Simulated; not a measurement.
**The 1T-CoBrI monolayer between two gates**

How does the 1T-CoBrI monolayer take up charge from its gate?

Main program and level: unnamed code; plane-wave DFT, PBE-D3(BJ), built-in PAW.

Report form: the programs' logs are mostly left out.

## (1) The structure

The cell holds 3 atoms: 1 I, 1 Co and 1 Br. Cell: a = 3.680 Å, b = 3.680 Å, c = 36.363 Å, α = 90.0°, β = 90.0°, γ = 120.0°. Vacuum lies along c.

## (2) Relaxation

The starting cell is a guess, so the in-plane lattice and the atoms are relaxed first, with the slab cut off from its images along the normal.

Input file input.yaml:

```yaml
crystal:
  lattice:
    - [3.680201, 0.0, 0.0]
    - [-1.8401005, 3.187147557, 0.0]
    - [0.0, 0.0, 36.3626390714]
  atoms:
    - { symbol: I, position: [0.6666666667, 0.3333333333, 0.4633877087] }
    - { symbol: Co, position: [0.0, 0.0, 0.5049295303], spin: 3.0 }
    - { symbol: Br, position: [0.3333333333, 0.6666666667, 0.5366122913] }
  periodic: [true, true, false]
magnetization:
  spin_polarized: true
kpoints:
  mp_grid: { grid: [12, 12, 1] }
hamiltonian:
  xc: pbe
  dispersion: d3bj
scf:
  occupations: { method: fermi_dirac, width: 0.05 }
  convergence: { dr2_threshold: 1.0e-09 }
relax:
  f_tol: 0.004
  max_steps: 90
  cell: {}
output:
  write_potential: true
  write_density: true
  volumetric_format: npy
```

Command:

```bash
$ dft run input.yaml --threads 4 --pin off --max-ram 12288MiB --backend cpu --events-out ev --progress --plain --runs-dir out
```

Wall time 1.8 min (4 threads of Arm Neoverse V1, shared host); peak memory 0.96 GiB.

The steps of the relaxation:

```
step  energy less that of the first step (eV)  largest force component (eV/Å)  volume (Å³)
   1                                   0.0000                          1.1691       426.51
   2                                  -0.0706                          0.4634       421.68
   3                                  -0.0972                          0.3187       428.93
   4                                  -0.1079                          0.0583       434.21
   5                                  -0.1083                          0.0002       433.80
  6*                                  -0.1086                          0.0002       433.80
```

Relaxation steps marked * repeat the geometry before them on a plane-wave basis chosen anew for their cell, so energy and pressure can jump there.

Forces are held to the 6 operations that the run works with; a distortion that breaks them can't arise in this run.

```
cell as run  before  after  change
      a (Å)   3.680  3.712  +0.9 %
      b (Å)   3.680  3.712  +0.9 %
```

The atoms that moved most (Å, along periodic axes as changes of fractional coordinates times the final cell, across vacuum about the mean position):

```
atom     dx     dy      dz  length
 Br3  0.000  0.000   0.113   0.113
 Co2  0.000  0.000  -0.075   0.075
  I1  0.000  0.000  -0.038   0.038
```

The relaxed structure:

```cif
data_structure
_symmetry_space_group_name_H-M 'P 1'
_symmetry_Int_Tables_number 1
_cell_length_a 3.7115
_cell_length_b 3.7115
_cell_length_c 36.3626
_cell_angle_alpha 90.000
_cell_angle_beta 90.000
_cell_angle_gamma 120.000
_cell_volume 433.80
loop_
_atom_site_label
_atom_site_type_symbol
_atom_site_fract_x
_atom_site_fract_y
_atom_site_fract_z
_atom_site_occupancy
I1 I 0.66667 0.33333 0.46235 1
Co2 Co 0.00000 0.00000 0.50286 1
Br3 Br 0.33333 0.66667 0.53972 1
```

Numbers from this step:

| Quantity | Value |
| --- | --- |
| energy at zero smearing | -15423.2374 eV |
| total moment | 1.002 μB |
| site moments | -0.008205, 0.9370, 0.02634 μB |

Site moment by atom:

```
atom  site moment (μB)
  I1            -0.008
 Co2             0.937
 Br3             0.026
```

The lattice constant a goes from 3.680 to 3.712 Å.

## (3) Gated layer, added electrons 0

The slab is cut off from its images along the normal. A charged sheet stands for each gate, the layer takes the opposite charge, and a barrier ahead of the sheet keeps electrons from leaking to it. The uncharged case sets the zero; a dense mesh is needed because few carriers fill a small part of the zone.

The cell differs from the one that the last finished run ended in (c 36.363 → 35.513 Å).

Input file input.yaml:

```yaml
crystal:
  lattice:
    - [3.7115194704, 0.0, 0.0]
    - [-1.8557597352, 3.214270148, 0.0]
    - [0.0, 0.0, 35.5132983095]
  atoms:
    - { symbol: I, position: [0.6666666667, 0.3333333333, 0.4603909177], spin: -0.01 }
    - { symbol: Co, position: [0.0, 0.0, 0.5018746536], spin: 0.94 }
    - { symbol: Br, position: [0.3333333333, 0.6666666667, 0.5396090823], spin: 0.03 }
  periodic: [true, true, false]
  symmetry: { detect: true }
magnetization:
  spin_polarized: true
kpoints:
  mp_grid: { grid: [36, 36, 1] }
  band_path:
    path: [[0, 0, 0], [0.5, 0, 0], [0.33333333, 0.33333333, 0], [0, 0, 0]]
    npoints: 16
hamiltonian:
  xc: pbe
  dispersion: d3bj
scf:
  occupations: { method: fermi_dirac, width: 0.05 }
  convergence: { dr2_threshold: 1.0e-10 }
output:
  forces: true
  eigenvalues: true
  dos: { projected: true, e_range: [-3, 3], de: 0.01 }
  write_potential: true
  write_density: true
  volumetric_format: npy
  elf: true
external_charges:
  - { charge: 0, barrier: 10, axis: 3, height: 21.663, sigma: 0.25 }
  - { charge: 0, barrier: 10, axis: 3, height: 13.85, sigma: 0.25 }
```

Elapsed: 2.8 min, on 4 threads; peak memory 2.3 GiB.

This step gave:

| Quantity | Value |
| --- | --- |
| energy at zero smearing | -15423.1180 eV |
| site moments | -0.006447, 0.9357, 0.02681 μB |
| potential beyond the upper barrier and gate, less the barrier, from the Fermi level | 5.005 eV |

Running mean over a fixed 2.5 Å (it still follows the layers) of the planar mean; beyond a gate it holds the 10 eV model barrier. Electron's electrostatic potential energy less the Fermi level against z:

z (Å), electron's electrostatic potential energy less the Fermi level (eV) and a bar from the least value:
```
        4       14.1 #############################
        5       14.1 #############################
        6       14.1 #############################
        7       14.1 #############################
        8       14.1 #############################
        9       14.1 #############################
       10       14.1 #############################
       11       14.1 #############################
       12       14.0 #############################
       13       12.4 ##########################
       14        8.2 #####################
       15        1.9 ############
       16       -2.2 #######
       17       -5.5 ##
       18       -7.1 
       19       -5.7 ##
       20       -1.2 ########
       21        6.5 ##################
       22       11.3 #########################
       23       14.7 ##############################
       24       15.0 ##############################
       25       15.0 ##############################
       26       15.0 ##############################
       27       15.0 ##############################
       28       15.0 ##############################
       29       15.0 ##############################
       30       15.0 ##############################
       31       15.0 ##############################
       32       15.0 ##############################
```

The density of states has structure finer than the step of the table below, so its rows give means over 0.1 eV, whole bins alone (the curve runs from -3 to 1.99 eV). Peaks (eV: height): total -0.91: 13.2, -0.85: 10.3, -0.77: 14.1, -0.50: 18.1, -0.38: 13.2, -0.31: 12.8, 1.27: 10.2; up -1.33: 4.73, -1.18: 5.03, -1.06: 6.82, -0.91: 10.8, -0.85: 7.50, -0.77: 7.11, 0.05: 6.15; down -2.11: 5.42, -0.76: 8.23, -0.70: 7.89, -0.50: 18.1, -0.38: 11.8, -0.31: 10.2, 1.27: 10.2.

The density of states by energy, zero at the Fermi level; means over each step; values in states/eV a cell:

```
energy (eV)   total      up    down
       -2.9    3.18    1.21    1.97
       -2.8    2.66    1.07    1.59
       -2.7    2.36   0.967    1.39
       -2.6    2.14   0.888    1.25
       -2.5    1.98   0.832    1.15
       -2.4    2.04   0.929    1.11
       -2.3    2.39   0.999    1.39
       -2.2    2.46    1.39    1.06
       -2.1    2.94    1.05    1.89
       -2.0   0.517   0.205   0.312
       -1.9   0.434   0.171   0.263
       -1.8   0.370   0.139   0.231
       -1.7   0.308   0.106   0.202
       -1.6   0.202  0.0288   0.173
       -1.5   0.733   0.598   0.134
       -1.4    2.22    2.22  5.4e-4
       -1.3    3.71    3.71       0
       -1.2    3.41    3.41       0
       -1.1    3.05    3.05       0
       -1.0    4.78    4.78       0
       -0.9    8.69    6.69    1.99
       -0.8    10.0    5.35    4.68
       -0.7    4.39   0.243    4.15
       -0.6   0.516       0   0.516
       -0.5    9.64   0.306    9.34
       -0.4    9.29    1.48    7.81
       -0.3    6.27    2.93    3.35
       -0.2    1.97    1.97       0
       -0.1    1.52    1.52       0
        0.0    3.33    3.33       0
        0.1    3.87    3.87       0
        0.2    2.59    2.59       0
        0.3    1.10    1.10       0
        0.4   0.487   0.487       0
        0.5   0.419   0.419       0
        0.6  0.0932  0.0932       0
        0.7       0       0       0
        0.8    2.50       0    2.50
        0.9    3.61       0    3.61
        1.0    1.64       0    1.64
        1.1    1.93       0    1.93
        1.2    3.73       0    3.73
        1.3    5.96       0    5.96
        1.4   0.634       0   0.634
        1.5   0.162       0   0.162
        1.6       0       0       0
```

Projected DOS per atom over height of the atomic layer and energy from the Fermi level. Layers: I Co Br from below.

Values in states/eV, 22 rows by 3 columns, each cell a mean:
```
0.0 0.0 0.0
0.0 0.0 0.0
0.2 0.6 0.1
0.7 2.9 0.5
0.3 1.8 0.3
0.1 0.9 0.1
0.1 0.1 0.0
0.5 0.7 0.3
0.9 1.8 0.6
0.5 1.1 0.3
0.6 8.5 0.6
0.1 1.6 0.1
0.3 7.6 0.5
0.1 3.7 0.2
0.1 3.0 0.1
0.1 0.5 0.1
0.1 0.1 0.1
0.3 0.1 0.2
1.3 0.2 1.2
0.9 0.3 0.8
1.1 0.4 0.8
1.6 0.7 0.9
```
Columns: height of the atomic layer (Å) from 16.4 to 19.2; rows upwards: energy from the Fermi level (eV) from -2.98 to 1.97.

Projected DOS per atom, spin up over height of the atomic layer and energy from the Fermi level. Layers: I Co Br from below.

Ten even steps from '0' (0.00 states/eV) to '9' (4.65 states/eV), each cell a mean:
```
000
000
000
000
000
000
000
110
131
020
020
000
090
070
060
010
000
000
101
000
000
100
```
Columns: height of the atomic layer (Å) from 16.4 to 19.2; rows upwards: energy from the Fermi level (eV) from -2.98 to 1.97.

Projected DOS per atom, spin down over height of the atomic layer and energy from the Fermi level. Layers: I Co Br from below.

Ten even steps from '_' (0.0 states/eV) to '@' (7.5 states/eV), each cell a mean:
```
______
______
______
__--__
__::__
__..__
______
______
______
______
__@@__
__::__
__--__
______
______
______
______
______
______
______
______
..____
```
Columns: height of the atomic layer (Å) from 16.4 to 19.2; rows upwards: energy from the Fermi level (eV) from -2.98 to 1.97.

Deep bands are left out, so band numbers here count from the lowest band kept and differ from the log's. The electronic bands at the labelled points (eV, zero at the Fermi level; # counts the bands kept):

```
  point  up #8  up #9  up #10  up #11  down #7  down #8  down #9  down #10
      Γ  -1.40  -1.02    0.58    0.58    -0.83    -0.83    -0.57      1.48
halfway  -0.91  -0.78   -0.34    0.26    -0.86    -0.45    -0.31      0.85
      M  -1.10  -0.98    0.15    0.28    -0.93    -0.50    -0.48      1.31
halfway  -1.04  -0.92   -0.24    0.10    -0.72    -0.49    -0.42      0.92
      K  -0.93  -0.86   -0.47   -0.04    -0.71    -0.45    -0.36      0.80
halfway  -0.90  -0.80   -0.25   -0.11    -0.74    -0.43    -0.34      0.89
      Γ  -1.40  -1.02    0.58    0.58    -0.83    -0.83    -0.57      1.48
```

Force by atom:

```
atom  x (eV/Å)  y (eV/Å)  z (eV/Å)   size
  I1     0.000     0.000     0.213  0.213
 Co2     0.000     0.000     0.012  0.012
 Br3     0.000     0.000    -0.107  0.107
```

Spin density in the ca plane at fractional y = 0.000, with atoms of Co within 0.2 Å of it.

Values in e/Å³, 6 rows by 16 columns, each cell a mean:
```
0.0 0.0 0.0 0.0 0.0 0.0 0.0 0.7 0.0 0.0 0.0 0.0 0.0 0.0 0.0 0.0
0.0 0.0 0.0 0.0 0.0 0.0 0.0 0.0 0.0 0.0 0.0 0.0 0.0 0.0 0.0 0.0
0.0 0.0 0.0 0.0 0.0 0.0 0.0 0.0 0.0 0.0 0.0 0.0 0.0 0.0 0.0 0.0
0.0 0.0 0.0 0.0 0.0 0.0 0.0 0.0 0.0 0.0 0.0 0.0 0.0 0.0 0.0 0.0
0.0 0.0 0.0 0.0 0.0 0.0 0.0 0.1 0.0 0.0 0.0 0.0 0.0 0.0 0.0 0.0
0.0 0.0 0.0 0.0 0.0 0.0 0.0 1.3 0.0 0.0 0.0 0.0 0.0 0.0 0.0 0.0
```
Columns run along c (16.0 Å, from fractional 0.30 to 0.75 of the cell), rows up along a (3.7 Å). Atoms in or near the plane, at fractional coordinates: Co at (0.50, 0.00).

ELF of down spins in the ca plane at fractional y = 0.000, with atoms of Co within 0.2 Å of it. It is the smooth field of the valence electrons, not physical close to the nuclei.

Ten even steps from '0' (0.00) to '9' (0.96), each cell a mean:
```
00000000000000001125983210000000000000000000
00000000000001123311331121100000000000000000
00000000000023456542112455321000000000000000
00000000000246776663114677642100000000000000
00000000000257776663115777763100000000000000
00000000000246776663114777753100000000000000
00000000000134666652113566532000000000000000
00000000000012344421211233210000000000000000
00000000000000012213652111000000000000000000
00000000000000001137995210000000000000000000
```
Columns run along c (16.0 Å, from fractional 0.30 to 0.75 of the cell), rows up along a (3.7 Å). Atoms in or near the plane, at fractional coordinates: Co at (0.50, 0.00).

Electrostatic potential energy in the ca plane at fractional y = 0.000, with atoms of Co within 0.2 Å of it. With pseudopotentials it is smooth inside the atoms' cores, unlike the true potential.

Ten even steps from '0' (-29 eV) to '9' (10 eV), each cell a mean:
```
99999999999998777777662000056777777999999999
99999999999998777766664100366777777999999999
99999999999998777666555545566677777999999999
99999999999998777665445666665667777999999999
99999999999998777654345666655567777999999999
99999999999998777654345666655667777999999999
99999999999998777665555656666677777999999999
99999999999998777766665322566777777999999999
99999999999998777776663000156777777999999999
99999999999998777777651000056777777999999999
```
Columns run along c (16.0 Å, from fractional 0.26 to 0.71 of the cell; values clipped at the 3rd and 97th percentile), rows up along a (3.7 Å). Atoms in or near the plane, at fractional coordinates: Co at (0.50, 0.00).

There is no gap.

## (4) Gated layer, added electrons 3×10¹³ per cm²

input.yaml, the sections that differ from step 3:

```yaml
total_charge: -0.03579
kpoints:
  mp_grid: { grid: [36, 36, 1] }
output:
  forces: true
  eigenvalues: true
  write_potential: true
  write_density: true
  volumetric_format: npy
external_charges:
  - { charge: 0, barrier: 10, axis: 3, height: 21.663, sigma: 0.25 }
  - { charge: 0.017895, axis: 3, height: 23.163, sigma: 0.33 }
  - { charge: 0, barrier: 10, axis: 3, height: 13.85, sigma: 0.25 }
  - { charge: 0.017895, axis: 3, height: 12.35, sigma: 0.33 }
# crystal, magnetization, hamiltonian, scf: as in step 3
```

Elapsed: 2.4 min, on 4 threads; peak memory 2.3 GiB.

This step gave:

```
energy at zero smearing                                                             : -15423.2663 eV
total moment                                                                        : 1.038 μB
site moments                                                                        : -0.005003, 0.9659, 0.02869 μB
potential beyond the upper barrier and gate, less the barrier, from the Fermi level : 4.168 eV
```

Site moment by atom:

```
atom  site moment (μB)
  I1            -0.005
 Co2             0.966
 Br3             0.029
```

Force by atom:

```
atom  x (eV/Å)  y (eV/Å)  z (eV/Å)   size
  I1     0.000     0.000     0.199  0.199
 Co2     0.000     0.000     0.005  0.005
 Br3     0.000     0.000    -0.080  0.080
```

Against the uncharged case this takes +0.80 V.

## (5) Gated layer, added electrons -3×10¹³ per cm²

input.yaml: that of step 4 with these lines changed.

```diff
@@ -13,3 +13,3 @@
   spin_polarized: true
-total_charge: -0.03579
+total_charge: 0.03579
 kpoints:
@@ -30,4 +30,4 @@
   - { charge: 0, barrier: 10, axis: 3, height: 21.663, sigma: 0.25 }
-  - { charge: 0.017895, axis: 3, height: 23.163, sigma: 0.33 }
+  - { charge: -0.017895, axis: 3, height: 23.163, sigma: 0.33 }
   - { charge: 0, barrier: 10, axis: 3, height: 13.85, sigma: 0.25 }
-  - { charge: 0.017895, axis: 3, height: 12.35, sigma: 0.33 }
+  - { charge: -0.017895, axis: 3, height: 12.35, sigma: 0.33 }
```

Run time: 2.5 min. Hardware: 4 threads; peak memory 2.3 GiB.

Against the uncharged case this takes -0.81 V.

## (6) Gated layer, added electrons 8×10¹³ per cm²

input.yaml: that of step 5 with these lines changed.

```diff
@@ -13,3 +13,3 @@
   spin_polarized: true
-total_charge: 0.03579
+total_charge: -0.095438
 kpoints:
@@ -30,4 +30,4 @@
   - { charge: 0, barrier: 10, axis: 3, height: 21.663, sigma: 0.25 }
-  - { charge: -0.017895, axis: 3, height: 23.163, sigma: 0.33 }
+  - { charge: 0.047719, axis: 3, height: 23.163, sigma: 0.33 }
   - { charge: 0, barrier: 10, axis: 3, height: 13.85, sigma: 0.25 }
-  - { charge: -0.017895, axis: 3, height: 12.35, sigma: 0.33 }
+  - { charge: 0.047719, axis: 3, height: 12.35, sigma: 0.33 }
```

It took 6.2 min on 4 threads; peak memory 4.9 GiB.

Against the uncharged case this takes +2.12 V.

## (7) Gated layer, added electrons -8×10¹³ per cm²

input.yaml: that of step 6 with these lines changed.

```diff
@@ -13,3 +13,3 @@
   spin_polarized: true
-total_charge: -0.095438
+total_charge: 0.095438
 kpoints:
@@ -30,4 +30,4 @@
   - { charge: 0, barrier: 10, axis: 3, height: 21.663, sigma: 0.25 }
-  - { charge: 0.047719, axis: 3, height: 23.163, sigma: 0.33 }
+  - { charge: -0.047719, axis: 3, height: 23.163, sigma: 0.33 }
   - { charge: 0, barrier: 10, axis: 3, height: 13.85, sigma: 0.25 }
-  - { charge: 0.047719, axis: 3, height: 12.35, sigma: 0.33 }
+  - { charge: -0.047719, axis: 3, height: 12.35, sigma: 0.33 }
```

Run time: 2.5 min. Hardware: 4 threads; peak memory 2.3 GiB; 9.9 min of CPU time.

Against the uncharged case this takes -2.16 V.

## (8) Gated layer, added electrons 15×10¹³ per cm²

input.yaml, the sections that differ from step 7:

```yaml
total_charge: -0.178948
kpoints:
  mp_grid: { grid: [36, 36, 1] }
  band_path:
    path: [[0, 0, 0], [0.5, 0, 0], [0.33333333, 0.33333333, 0], [0, 0, 0]]
    npoints: 16
output:
  forces: true
  eigenvalues: true
  dos: { projected: true, e_range: [-3, 3], de: 0.01 }
  write_potential: true
  write_density: true
  volumetric_format: npy
  elf: true
external_charges:
  - { charge: 0, barrier: 10, axis: 3, height: 21.663, sigma: 0.25 }
  - { charge: 0.089474, axis: 3, height: 23.163, sigma: 0.33 }
  - { charge: 0, barrier: 10, axis: 3, height: 13.85, sigma: 0.25 }
  - { charge: 0.089474, axis: 3, height: 12.35, sigma: 0.33 }
# crystal, magnetization, hamiltonian, scf: as in step 7
```

Wall time 7.5 min (4 threads); peak memory 4.8 GiB; 29 min of CPU time.

Against the uncharged case this takes +3.95 V.

[end of part 1 of 2]

[Logs are printed without paths, hosts, clocks, repeated set-up lines and the standing remarks that a program may print on its own settings, such as how far it seeks lower states.]

[Hosts, paths, dates, database ids (printed as entryN), source tags and the programs' standing remarks are cut or masked in the printed files.]

[Maps of the electrostatic potential energy from the program leave out the sawtooth potential of an applied field or a dipole correction, so their vacuum need not be flat; planar profiles and work functions include it.]

[The density of states shown here was stored with 400 of the rows of the run's finer table, so its peaks can read low, often by over a quarter, or be missed, and its means over a window can be off by a tenth or more.]
